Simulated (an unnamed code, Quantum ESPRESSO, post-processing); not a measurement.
# 1T-CdF2, 2 layers, AB stacking in a field-effect set-up, part 5 of 8

Aim: where the induced charge goes and how the bands change when 1T-CdF2, 2 layers, AB stacking is doped by a gate.

Quantum ESPRESSO 7.5; plane-wave DFT, PBE, GBRV ultrasoft pseudopotentials; geometry by the unnamed code with PAW datasets.

So far. Step 7 (SCF with pw.x: charge 0.0128 e against a gate): The run needed 15 iterations to bring the estimated error under 1e-07 Ry. Step 8 (Density by pp.x): The density integrates to 51.987 electrons, as the 51.99 of the input ask.

## 11. Ground state: charge 0.0385 e against a gate

File g2.in:

```
&control
  prefix = 'g2'
  outdir = './out'
  pseudo_dir = './pseudo'
  calculation = 'scf'
  tprnfor = .true.
  tefield = .true.
  dipfield = .true.
  gate = .true.
/
&system
  ibrav = 0
  nat = 6
  ntyp = 2
  ecutwfc = 40
  ecutrho = 200
  occupations = 'smearing'
  smearing = 'fd'
  degauss = 0.004
  edir = 3
  emaxpos = 0.181542
  eopreg = 0.01
  eamp = 0.0
  zgate = 0.193542
  block = .true.
  block_1 = 0.126804
  block_2 = 0.260281
  block_height = 2.0
  tot_charge = 0.0385
  nbnd = 32
/
&electrons
  conv_thr = 1e-07
  mixing_beta = 0.4
  electron_maxstep = 120
  mixing_mode = 'local-TF'
  startingpot = 'file'
/
ATOMIC_SPECIES
  F   18.9984  f_pbe_v1.4.uspp.F.UPF
  Cd  112.4140  cd_pbe_v1.uspp.F.UPF
CELL_PARAMETERS angstrom
  3.63092335103487 0.00000000000000 -0.00000000000000
  -1.81546167551744 3.14447186119032 -0.00000000000000
  -0.00000000000000 -0.00000000000000 29.96761579060000
ATOMIC_POSITIONS crystal
  F   0.666666666667 0.333333333333 0.410132113970
  Cd  -0.000000000000 0.000000000000 0.441622511800
  F   0.333333333333 0.666666666667 0.471863489303
  F   0.000000000000 -0.000000000000 0.528136519489
  Cd  0.333333333333 0.666666666667 0.558377479098
  F   0.666666666667 0.333333333333 0.589867886341
K_POINTS automatic
  12 12 1 0 0 0
```

Launch:

```bash
> cp -r out/g1.save out/g2.save
> OMP_NUM_THREADS=1 mpirun -n 4 pw.x -nk 4 -in g2.in > g2.out
```

Log:

```text
[banner, memory and clock lines left out]
Program PWSCF v.7.5 starts
[...]
Message from routine setup:
[...]
number of electrons       =        51.96
     number of Kohn-Sham states=           32
     kinetic-energy cutoff     =      40.0000  Ry
     charge density cutoff     =     200.0000  Ry
[...]
number of k points=    19  Fermi-Dirac smearing, width (Ry)=  0.0040
[...]
Dense  grid:   110403 G-vectors     FFT dimensions: (  36,  36, 256)
[...]
The initial density is read from file :
[...]
negative rho (up, down):  4.257E-02 0.000E+00
[...]
Starting wfcs are   34 randomized atomic wfcs
[...]
negative rho (up, down):  4.246E-02 0.000E+00
[...]
estimated scf accuracy    <       0.00610007 Ry
[...]
negative rho (up, down):  4.247E-02 0.000E+00
[...]
estimated scf accuracy    <       0.00468626 Ry
[...]
negative rho (up, down):  4.285E-02 0.000E+00
[...]
estimated scf accuracy    <       0.00277804 Ry
[...]
negative rho (up, down):  4.321E-02 0.000E+00
[...]
estimated scf accuracy    <       0.00120579 Ry
[...]
negative rho (up, down):  4.346E-02 0.000E+00
[...]
estimated scf accuracy    <       0.00062882 Ry
[...]
negative rho (up, down):  4.316E-02 0.000E+00
[...]
estimated scf accuracy    <       0.00013240 Ry
[...]
negative rho (up, down):  4.302E-02 0.000E+00
[...]
estimated scf accuracy    <       0.00006824 Ry
[...]
negative rho (up, down):  4.253E-02 0.000E+00
[...]
estimated scf accuracy    <       0.00002894 Ry
[...]
negative rho (up, down):  4.240E-02 0.000E+00
[...]
estimated scf accuracy    <       0.00003518 Ry
[...]
negative rho (up, down):  4.238E-02 0.000E+00
[...]
estimated scf accuracy    <       0.00001091 Ry
[...]
negative rho (up, down):  4.236E-02 0.000E+00
[...]
estimated scf accuracy    <       0.00000266 Ry
[...]
negative rho (up, down):  4.239E-02 0.000E+00
[...]
estimated scf accuracy    <       0.00000195 Ry
[...]
negative rho (up, down):  4.240E-02 0.000E+00
[...]
estimated scf accuracy    <       0.00000112 Ry
[...]
negative rho (up, down):  4.241E-02 0.000E+00
[...]
estimated scf accuracy    <       0.00000070 Ry
[...]
negative rho (up, down):  4.249E-02 0.000E+00
[...]
estimated scf accuracy    <       0.00000057 Ry
[...]
negative rho (up, down):  4.254E-02 0.000E+00
[...]
estimated scf accuracy    <       0.00000034 Ry
[...]
negative rho (up, down):  4.257E-02 0.000E+00
[...]
Total length         56.0643 bohr
[...]
estimated scf accuracy    <       0.00000021 Ry
[...]
negative rho (up, down):  4.259E-02 0.000E+00
[...]
Computed dipole along edir(3) :
[...]
Dipole                0.4690 Ry au,          1.1921 Debye
        Dipole field          0.0026 Ry au,
        Potential amp.       -0.2862 Ry
        Total length         56.0643 bohr
[...]
the Fermi energy is    -5.7873 ev
!    total energy              =    -418.36202252 Ry
     estimated scf accuracy    <       0.00000007 Ry
     smearing contrib. (-TS)   =      -0.00077173 Ry
     internal energy E=F+TS    =    -418.36125079 Ry
[...]
one-electron contribution =   -4886.81947025 Ry
     hartree contribution      =    2465.83966925 Ry
     xc contribution           =    -116.36433074 Ry
     ewald contribution        =    2111.68888451 Ry
     electric field correction =       0.00119720 Ry
     gate field correction     =       7.29279924 Ry
     convergence has been achieved in  18 iterations
     negative rho (up, down):  4.259E-02 0.000E+00
[...]
Total force =     0.015050     Total SCF correction =     0.000967
[...]
```

Read from the output:

| Property | Result |
| --- | --- |
| Fermi energy | -5.787 eV |

## 12. Density by pp.x

File g2.rho.in:

```
&inputpp
  prefix = 'g2'
  outdir = './out'
  filplot = 'g2.rho.dat'
  plot_num = 0
/
```

Launch:

```bash
> OMP_NUM_THREADS=1 mpirun -n 4 pp.x -in g2.rho.in > g2.rho.out
```

Numbers from this step:

- electrons by integration: 51.96 e

## 13. Electrostatic potential

The vacuum level is read from the electrostatic potential (plot_num = 11), averaged over planes.

File g2.pot.in:

```
&inputpp
  prefix = 'g2'
  outdir = './out'
  filplot = 'g2.pot.dat'
  plot_num = 11
/
```

Launch:

```bash
> OMP_NUM_THREADS=1 mpirun -n 4 pp.x -in g2.pot.in > g2.pot.out
```

## 14. Band structure: charge 0.0385 e against a gate

File g2.bands.in:

```
&control
  prefix = 'g2.bands'
  outdir = './out'
  pseudo_dir = './pseudo'
  calculation = 'bands'
  tefield = .true.
  dipfield = .true.
  gate = .true.
/
&system
  ibrav = 0
  nat = 6
  ntyp = 2
  ecutwfc = 40
  ecutrho = 200
  occupations = 'smearing'
  smearing = 'fd'
  degauss = 0.004
  edir = 3
  emaxpos = 0.181542
  eopreg = 0.01
  eamp = 0.0
  zgate = 0.193542
  block = .true.
  block_1 = 0.126804
  block_2 = 0.260281
  block_height = 2.0
  tot_charge = 0.0385
  nbnd = 32
/
&electrons
  conv_thr = 1e-07
  mixing_beta = 0.4
  electron_maxstep = 120
  mixing_mode = 'local-TF'
/
ATOMIC_SPECIES
  F   18.9984  f_pbe_v1.4.uspp.F.UPF
  Cd  112.4140  cd_pbe_v1.uspp.F.UPF
CELL_PARAMETERS angstrom
  3.63092335103487 0.00000000000000 -0.00000000000000
  -1.81546167551744 3.14447186119032 -0.00000000000000
  -0.00000000000000 -0.00000000000000 29.96761579060000
ATOMIC_POSITIONS crystal
  F   0.666666666667 0.333333333333 0.410132113970
  Cd  -0.000000000000 0.000000000000 0.441622511800
  F   0.333333333333 0.666666666667 0.471863489303
  F   0.000000000000 -0.000000000000 0.528136519489
  Cd  0.333333333333 0.666666666667 0.558377479098
  F   0.666666666667 0.333333333333 0.589867886341
K_POINTS crystal_b
4
  0.0000000000 0.0000000000 0.0000000000 14
  0.5000000000 0.0000000000 0.0000000000 14
  0.3333333333 0.3333333333 0.0000000000 14
  0.0000000000 0.0000000000 0.0000000000 1
```

Launch:

```bash
> cp -r out/g2.save out/g2.bands.save
> cp out/g2.xml out/g2.bands.xml
> OMP_NUM_THREADS=1 mpirun -n 4 pw.x -nk 4 -in g2.bands.in > g2.bands.out
```

Log:

```text
[banner, memory and clock lines left out]
Program PWSCF v.7.5 starts
[citation notice left out]

[...]
Message from routine setup:
[...]
bravais-lattice index     =            0
     lattice parameter (alat)  =       6.8615  a.u.
     unit-cell volume          =    2308.9450 (a.u.)^3
     number of atoms/cell      =            6
     number of atomic types    =            2
     number of electrons       =        51.96
     number of Kohn-Sham states=           32
     kinetic-energy cutoff     =      40.0000  Ry
     charge density cutoff     =     200.0000  Ry
     Exchange-correlation= SLA  PW   PBE  PBE
                           (   1   4   3   4   0   0   0)

[...]
PseudoPot. # 1 for F  read from file:
     ./pseudo/f_pbe_v1.4.uspp.F.UPF
     Pseudo is Ultrasoft, Zval =  7.0
     Generated by new atomic code, or converted to UPF format
     Using radial grid of  799 points,  4 beta functions with:
                l(1) =   0
                l(2) =   0
                l(3) =   1
                l(4) =   1
     Q(r) pseudized with  8 coefficients,  rinner =    0.950   0.950   0.950

     PseudoPot. # 2 for Cd read from file:
     ./pseudo/cd_pbe_v1.uspp.F.UPF
     Pseudo is Ultrasoft + core correction, Zval = 12.0
     Generated by new atomic code, or converted to UPF format
     Using radial grid of  889 points,  6 beta functions with:
                l(1) =   0
                l(2) =   0
                l(3) =   1
                l(4) =   1
                l(5) =   2
                l(6) =   2
     Q(r) pseudized with  6 coefficients,  rinner =    1.000   1.000   1.000
                                                       1.000   1.000

     atomic species   valence    mass     pseudopotential
     F                 7.00    18.99840     F ( 1.00)
     Cd               12.00   112.41400     Cd( 1.00)

      6 Sym. Ops. (no inversion) found ( 6 have fractional translation)

                                    s                        frac. trans.

      isym =  1     identity

 cryst.   s( 1) = (     1          0          0      )
                  (     0          1          0      )
                  (     0          0          1      )

 cart.    s( 1) = (  1.0000000 -0.0000000  0.0000000 )
                  (  0.0000000  1.0000000  0.0000000 )
                  (  0.0000000  0.0000000  1.0000000 )

      isym =  2     120 deg rotation - cryst. axis [0,0,1]

 cryst.   s( 2) = (     0          1          0      )
                  (    -1         -1          0      )
                  (     0          0          1      )

 cart.    s( 2) = ( -0.5000000 -0.8660254  0.0000000 )
                  (  0.8660254 -0.5000000  0.0000000 )
                  (  0.0000000  0.0000000  1.0000000 )

      isym =  3     120 deg rotation - cryst. axis [0,0,-1]

 cryst.   s( 3) = (    -1         -1          0      )
                  (     1          0          0      )
                  (     0          0          1      )

 cart.    s( 3) = ( -0.5000000  0.8660254  0.0000000 )
                  ( -0.8660254 -0.5000000  0.0000000 )
                  (  0.0000000  0.0000000  1.0000000 )

      isym =  4     inv. 180 deg rotation - cart. axis [1,0,0]

 cryst.   s( 4) = (    -1          0          0      )
                  (     1          1          0      )
                  (     0          0          1      )

 cart.    s( 4) = ( -1.0000000 -0.0000000  0.0000000 )
                  (  0.0000000  1.0000000  0.0000000 )
                  (  0.0000000  0.0000000  1.0000000 )

      isym =  5     inv. 180 deg rotation - cryst. axis [0,1,0]

 cryst.   s( 5) = (     1          1          0      )
                  (     0         -1          0      )
                  (     0          0          1      )

 cart.    s( 5) = (  0.5000000  0.8660254  0.0000000 )
                  (  0.8660254 -0.5000000  0.0000000 )
                  (  0.0000000  0.0000000  1.0000000 )

      isym =  6     inv. 180 deg rotation - cryst. axis [1,1,0]

 cryst.   s( 6) = (     0         -1          0      )
                  (    -1          0          0      )
                  (     0          0          1      )

 cart.    s( 6) = (  0.5000000 -0.8660254  0.0000000 )
                  ( -0.8660254 -0.5000000  0.0000000 )
                  (  0.0000000  0.0000000  1.0000000 )

[...]
number of k points=    43  Fermi-Dirac smearing, width (Ry)=  0.0040
[...]
Dense  grid:   110403 G-vectors     FFT dimensions: (  36,  36, 256)

     Smooth grid:    78871 G-vectors     FFT dimensions: (  27,  27, 240)

     Adding charged plate to compensate the charge of the system - add_gatefield
     see PRB 89, 245406 (2014), works only for 2D systems perpendicular to z
                                i.e. 3rd lattice vector is (0,0,c)

        prefactor of the potential in [Ha a.u.]:     0.005933
               position of the gate within cell:     0.19354
         ion-gate + gate-gate contribution to the total energy:     7.292799
                         gate-gate contribution:     0.002156

        Adding potential to prevent charge spilling into region of the gate
        Potential is linearly increased and decreased within the first/last eopreg of block_size
        block_size =  0.13348 in units of unit cell length
        block_height =  2.00000 in Ry

     Check: negative core charge=   -0.000001

     The potential is recalculated from file :
     ./out/g2.bands.save/charge-density

     negative rho (up, down):  4.259E-02 0.000E+00

     Adding external electric field

     Computed dipole along edir(3) :
        Elec. dipole         -2.9864 Ry au,         -7.5907 Debye
        Ion. dipole          -2.9838 Ry au,         -7.5842 Debye
        Dipole                0.4690 Ry au,          1.1921 Debye
        Dipole field          0.0026 Ry au,

        Potential amp.       -0.2862 Ry
        Total length         56.0643 bohr

     Starting wfcs are   34 randomized atomic wfcs

     Band Structure Calculation
     Davidson diagonalization with overlap

     Computing kpt #:     1  of    11 on this pool

     Computing kpt #:     2  of    11 on this pool

     Computing kpt #:     3  of    11 on this pool

     Computing kpt #:     4  of    11 on this pool

     Computing kpt #:     5  of    11 on this pool

     Computing kpt #:     6  of    11 on this pool

     Computing kpt #:     7  of    11 on this pool

     Computing kpt #:     8  of    11 on this pool

     Computing kpt #:     9  of    11 on this pool

     Computing kpt #:    10  of    11 on this pool

     Computing kpt #:    11  of    11 on this pool

     ethr =  1.92E-10,  avg # of iterations = 73.2

     End of band structure calculation

          k = 0.0000 0.0000 0.0000 (  9751 PWs)   bands (ev):

   -26.5937 -26.1852 -25.7613 -25.5453 -11.5243 -11.5243 -11.3514 -11.3514
   -11.2490 -10.6631 -10.4986 -10.4986 -10.3605 -10.3605  -8.0817  -7.4905
    -7.4505  -7.4505  -7.0829  -7.0829  -7.0633  -6.5211  -6.1563  -6.1563
    -5.9838  -5.9838  -2.5122  -1.2050   1.6749   2.1781   2.5342   2.9623

          k = 0.0357 0.0206 0.0000 (  9750 PWs)   bands (ev):

   -26.5909 -26.1838 -25.7622 -25.5463 -11.5188 -11.5156 -11.3485 -11.3453
   -11.2394 -10.6601 -10.5029 -10.5006 -10.3643 -10.3620  -8.1174  -7.4891
    -7.4568  -7.4302  -7.1791  -7.0872  -6.9911  -6.5188  -6.1700  -6.1587
    -5.9975  -5.9858  -2.4717  -1.1781   1.6965   2.1980   2.5539   2.9808

[...]
```

Read from the output:

* valence top, on the run's zero: -5.933 eV
* conduction bottom, on the run's zero: -2.512 eV
* gap by band count: 3.420 eV

Band numbers count within the set of bands kept for display. The electronic bands at the labelled points (eV, zero at the Fermi level; v1 is the highest filled band, c1 the lowest empty one):

```csv
point,v4,v3,v2,v1,c1,c2
Γ,-0.37,-0.37,-0.20,-0.20,3.28,4.58
halfway,-0.65,-0.47,-0.41,-0.21,4.85,5.72
M,-0.70,-0.42,-0.37,-0.15,6.97,7.25
halfway,-0.66,-0.53,-0.36,-0.25,7.15,7.40
K,-0.58,-0.55,-0.43,-0.29,7.40,7.58
halfway,-0.75,-0.53,-0.44,-0.23,5.27,6.05
Γ,-0.37,-0.37,-0.20,-0.20,3.28,4.58
```

Along this path the valence top lies at M and the conduction bottom at Γ. The valence levels at M and Γ lie only 0.05 eV apart, so strain, functional or spin-orbit coupling can change their order.

## 15. Induced charge

The planar mean oscillates, so the rows of the table below give means over windows of 1 Å about each position, cut where the curve ends. Its maxima inside the range that stand out by 2 % of the span (Å: e/Å³): 12.1: -0.00126, 13.1: -1.3e-4, 13.8: 2.6e-4, 14.7: 1.1e-5, 17.3: 2.5e-5. Its minima: 11.7: -0.00189, 12.4: -0.00206, 13.5: -3.4e-4, 14.2: -4.6e-4, 15.9: -3.1e-4, 17.7: -9.1e-5.

Planar mean against z; means over each step:

z (Å), planar mean (e/Å³) and a bar from the least value:
```
        7    0.00000 ##############################
        8    0.00000 ##############################
        9    0.00000 ##############################
       10   -0.00008 #############################
       11   -0.00076 #################
       12   -0.00171 
       13   -0.00047 ######################
       14   -0.00011 ############################
       15   -0.00005 #############################
       16   -0.00015 ###########################
       17   -0.00001 ##############################
       18   -0.00004 #############################
       19    0.00000 ##############################
       20    0.00000 ##############################
```

Table of running integral, electrons below z by z:

z (Å), running integral, electrons below z (e/Å²) and a bar from the least value:
```
        8    0.00000 ##############################
        9    0.00000 ##############################
       10   -0.00002 ##############################
       11   -0.00032 ###########################
       12   -0.00178 ##############
       13   -0.00293 ####
       14   -0.00300 ###
       15   -0.00314 ##
       16   -0.00329 #
       17   -0.00334 
       18   -0.00337 
       19   -0.00337 
       20   -0.00337 
       21   -0.00337 
       22   -0.00337 
       23   -0.00337 
       24   -0.00337 
       25   -0.00337 
       26   -0.00337 
       27   -0.00337 
       28   -0.00337 
       29   -0.00337
```

(Continued in part 6 of 8.)

[Logs are printed without paths, hosts, clocks, repeated set-up lines and the standing remarks that a program may print on its own settings, such as how far it seeks lower states.]

[Hosts, paths, dates, database ids (printed as entryN), source tags and the programs' standing remarks are cut or masked in the printed files.]

[Maps of the electrostatic potential energy from the unnamed code leave out the sawtooth potential of an applied field or a dipole correction, so their vacuum need not be flat; planar profiles and work functions include it.]
